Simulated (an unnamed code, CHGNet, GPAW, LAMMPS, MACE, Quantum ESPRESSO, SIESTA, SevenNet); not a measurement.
# SIESTA runs on glassy 55SiO2-9Al2O3-9FeO-9MgO-14CaO-5Na2O (mol %) (63 atoms), part 2 of 2

Aim: run glassy 55SiO2-9Al2O3-9FeO-9MgO-14CaO-5Na2O (mol %) (63 atoms) in SIESTA and see how near its forces come to a plane-wave reference.

Program: SIESTA 5.4.2; the method stands at each step. Banners, paths, timers and routine set-up lines are dropped from the logs unmarked, and long logs keep their key lines alone; longer cuts are marked. The potentials were converted by us to PSML.

So far. Step 2 (PBE, DZP, shift 0.01 Ry, mesh 500 Ry): Forces lie 23 % from the reference's; the SCF took 67 steps. Step 3 (revPBE, PBE potentials, DZP, shift 0.01 Ry, mesh 500 Ry): Against the first run (23 %), the force difference from the reference is 24 %; the model has changed, so this is no error of the program alone.

**4. PBE, DZP, shift 0.04 Ry, mesh 500 Ry**

Method: Kohn-Sham DFT, PBE, PseudoDojo 0.4.1 norm-conserving pseudopotentials (converted to PSML), numerical atomic orbitals (DZP), diagonalisation.

input.fdf reads:

```
SystemLabel cell
NumberOfAtoms 63
NumberOfSpecies 7
%block ChemicalSpeciesLabel
  1 14 Si
  2 13 Al
  3 26 Fe
  4 12 Mg
  5 20 Ca
  6 11 Na
  7 8 O
%endblock ChemicalSpeciesLabel
LatticeConstant 1.0 Ang
%block LatticeVectors
  9.29724 0.00000 0.00000
  0.00000 9.29724 0.00000
  0.00000 0.00000 9.29724
%endblock LatticeVectors
PAO.BasisSize DZP
PAO.EnergyShift 0.04 Ry
XC.Functional GGA
XC.Authors PBE
MeshCutoff 500 Ry
%block kgrid_Monkhorst_Pack
  1 0 0 0.0
  0 1 0 0.0
  0 0 1 0.0
%endblock kgrid_Monkhorst_Pack
SolutionMethod diagon
OccupationFunction FD
ElectronicTemperature 580 K
SCF.Mixer.Method Pulay
SCF.Mixer.Weight 0.05
SCF.Mixer.History 8
SCF.Mix Hamiltonian
MaxSCFIterations 300
SCF.DM.Tolerance 1e-04
SCF.H.Tolerance 1.0e-3 eV
Spin polarized
%block DM.InitSpin
  17 -4.0
  18 -4.0
%endblock DM.InitSpin
WriteForces T
Write.HirshfeldPop T
Write.VoronoiPop T
Write.DM F
Write.H F
XML.Write F
AtomicCoordinatesFormat Fractional
%block AtomicCoordinatesAndAtomicSpecies
[... 63 atom lines left out: the same atoms as in the first run ...]
%endblock AtomicCoordinatesAndAtomicSpecies
```

The run is started by

```sh
OMP_NUM_THREADS=1 mpirun -np 2 siesta < input.fdf > output.txt
```

What it wrote:

```text
Version         : 5.4.2
reinit: System Name:
reinit: System Label: cell
NOTE on units for spin output:
{S} is the spin magnetic moment, in units of the Bohr magneton,
assuming a g-factor for the electron spin of exactly 2.
The spin magnetic moment is then numerically equal to the charge inbalance,
in units of electrons, between the spin-up and -down channels.
initatom: Reading input for the pseudopotentials and atomic orbitals ----------
Species number:   1 Atomic number:   14 Label: Si
Species number:   2 Atomic number:   13 Label: Al
Species number:   3 Atomic number:   26 Label: Fe
Species number:   4 Atomic number:   12 Label: Mg
Species number:   5 Atomic number:   20 Label: Ca
Species number:   6 Atomic number:   11 Label: Na
Species number:   7 Atomic number:    8 Label: O
[... lines left out ...]
SCF Convergence by DM+H criterion
[... lines left out ...]
SCF cycle converged after 72 iterations
[... lines left out ...]
   Max    3.539587
[... lines left out ...]
   Max    3.539587    constrained
Stress tensor Voigt[x,y,z,yz,xz,xy] (kbar):       60.72       64.35       67.71      -19.33        3.90        5.65
[... lines left out ...]
siesta: FreeEng =    -34428.739914
[... lines left out ...]
siesta:         Fermi =      -2.477288
[... lines left out ...]
siesta:         -64.26150252        -91.20875597  kBar
[... lines left out ...]
Hirshfeld Atomic Populations:
Atom #   charge [q] valence [e]      Sz [e]  Species
     1     0.172205    3.827795   -0.000149  Si
     2     0.280691    3.719309   -0.000006  Si
     3     0.207207    3.792793   -0.004750  Si
[...]
13     0.150338    2.849662    0.000082  Al
    14     0.117289    2.882711   -0.009894  Al
    15     0.165585    2.834415   -0.014268  Al
[...]
17     0.559383   15.440617   -3.752552  Fe
    18     0.511190   15.488810   -3.708354  Fe
    19     0.324061    9.675939   -0.002500  Mg
    20     0.366585    9.633415   -0.003788  Mg
    21     0.485950    9.514050   -0.000031  Ca
    22     0.442799    9.557201    0.000371  Ca
    23     0.387385    9.612615    0.000644  Ca
    24     0.198734    8.801266    0.017769  Na
    25     0.162855    8.837145    0.003879  Na
    26    -0.080526    6.080526   -0.034178  O
    27    -0.139451    6.139451    0.000366  O
    28    -0.135846    6.135846    0.002351  O
[...]
-------------------------------------------
 Total    -0.000064               -8.000000
Voronoi Atomic Populations:
Atom #   charge [q] valence [e]      Sz [e]  Species
[...]
11     0.467777    3.532223   -0.007531  Si
    12     0.430396    3.569604   -0.003151  Si
[...]
15     0.329836    2.670164   -0.010120  Al
    16     0.336212    2.663788    0.002491  Al
    17     0.682685   15.317315   -3.764205  Fe
    18     0.631394   15.368606   -3.729846  Fe
    19     0.450806    9.549194    0.000594  Mg
    20     0.492362    9.507638   -0.000172  Mg
    21     0.537900    9.462100    0.004543  Ca
    22     0.500333    9.499667    0.000265  Ca
    23     0.425142    9.574858    0.000439  Ca
    24     0.283517    8.716483    0.023193  Na
    25     0.226839    8.773161    0.004747  Na
[...]
62    -0.320475    6.320475   -0.048291  O
    63    -0.263064    6.263064   -0.020374  O
-------------------------------------------
 Total    -0.000064               -8.000000
```

Compared with the plane-wave run:

- r.m.s. force component: 1.14 eV/Å
- r.m.s. difference of force components: 331.1 meV/Å
- longest difference of force vectors: 1634 meV/Å
- force difference over r.m.s. force: 32.83 %
- slope of forces against the reference's: 1.085
- correlation of force components: 0.9598
- gap (highest filled to lowest empty level): 0.4732 eV
- gap difference: 0.0489 eV
- pressure: -6.426 GPa
- pressure difference: -9.789 GPa

This is a coarse setting, run to see what it loses.

Against the first run (23 %), the force difference from the reference is 33 %.

**5. The ladder**

Differences are against the plane-wave reference, forces as r.m.s. over components; share is that over the reference's r.m.s. force, slope the least-squares factor from reference forces to these. Total energies of different programs have different zeros and aren't compared.

```
                                                           run  Δ force, r.m.s. (meV/Å)  share (%)  slope  Δ pressure (GPa)  Δ gap (eV)
                                                     reference                        -          -      -                 -           -
                   SIESTA PBE, DZP, shift 0.01 Ry, mesh 500 Ry                      236       23.4  1.089              2.22     -0.0743
SIESTA revPBE, PBE potentials, DZP, shift 0.01 Ry, mesh 500 Ry                      237       23.5  1.091              3.87     -0.0509
          SIESTA PBE, DZP, shift 0.04 Ry, mesh 500 Ry (coarse)                      331       32.8  1.085             -9.79      0.0489
```

Rows marked coarse were listed beforehand as settings not expected to be converged; some can still land near the reference.

**6. Summary of results**

| Item | Value |
| --- | --- |
| nearest in forces | SIESTA PBE, DZP, shift 0.01 Ry, mesh 500 Ry, 23 % |

What this shows: The PBE run in local orbitals, coarse settings apart, differs by 23 % (SIESTA PBE, DZP, shift 0.01 Ry, mesh 500 Ry); basis, grid and potentials can all enter. Rows with another functional or a dispersion term differ by 24 % (SIESTA revPBE, PBE potentials, DZP, shift 0.01 Ry, mesh 500 Ry), which mixes the change of model with differences of basis and potentials, some of them made for another functional. SIESTA revPBE, PBE potentials, DZP, shift 0.01 Ry, mesh 500 Ry needed 72 SCF steps. Runs with settings chosen to be coarse differ by 33 % (SIESTA PBE, DZP, shift 0.04 Ry, mesh 500 Ry), their programs' other errors included. At the same functional, gaps differ from the reference's 0.424 eV by between -0.07 and +0.05 eV. In pressure, SIESTA PBE, DZP, shift 0.04 Ry, mesh 500 Ry misses by -9.8 GPa, at the same functional. The potentials hold different valence shells: 372 electrons in the reference, 388 in SIESTA; this bears on differences. The reference's pressure holds the uncorrected Pulay stress of its 60 Ry basis, so small pressure differences, and their order, may be the reference's own error. The quench rate of 1000 K/ps is many orders above laboratory rates, so the cell is likely richer in defects and strain than a real sample. The network of bonds at the start is that of the classical potential that made the cell, and needn't be the one that DFT or experiment would give. The electronic-structure runs sample only Γ, in a cell whose shortest periodic width is 9 Å.

[Also dropped from logs without a mark: logging warnings of Python, and SIESTA's first energy breakdown and zero terms.]

[Logs are printed without paths, hosts, clocks, repeated set-up lines and the standing remarks that a program may print on its own settings, such as how far it seeks lower states.]

[Hosts, paths, dates, database ids (printed as entryN), source tags and the programs' standing remarks are cut or masked in the printed files.]

[This study's Quantum ESPRESSO runs used version 7.5.]
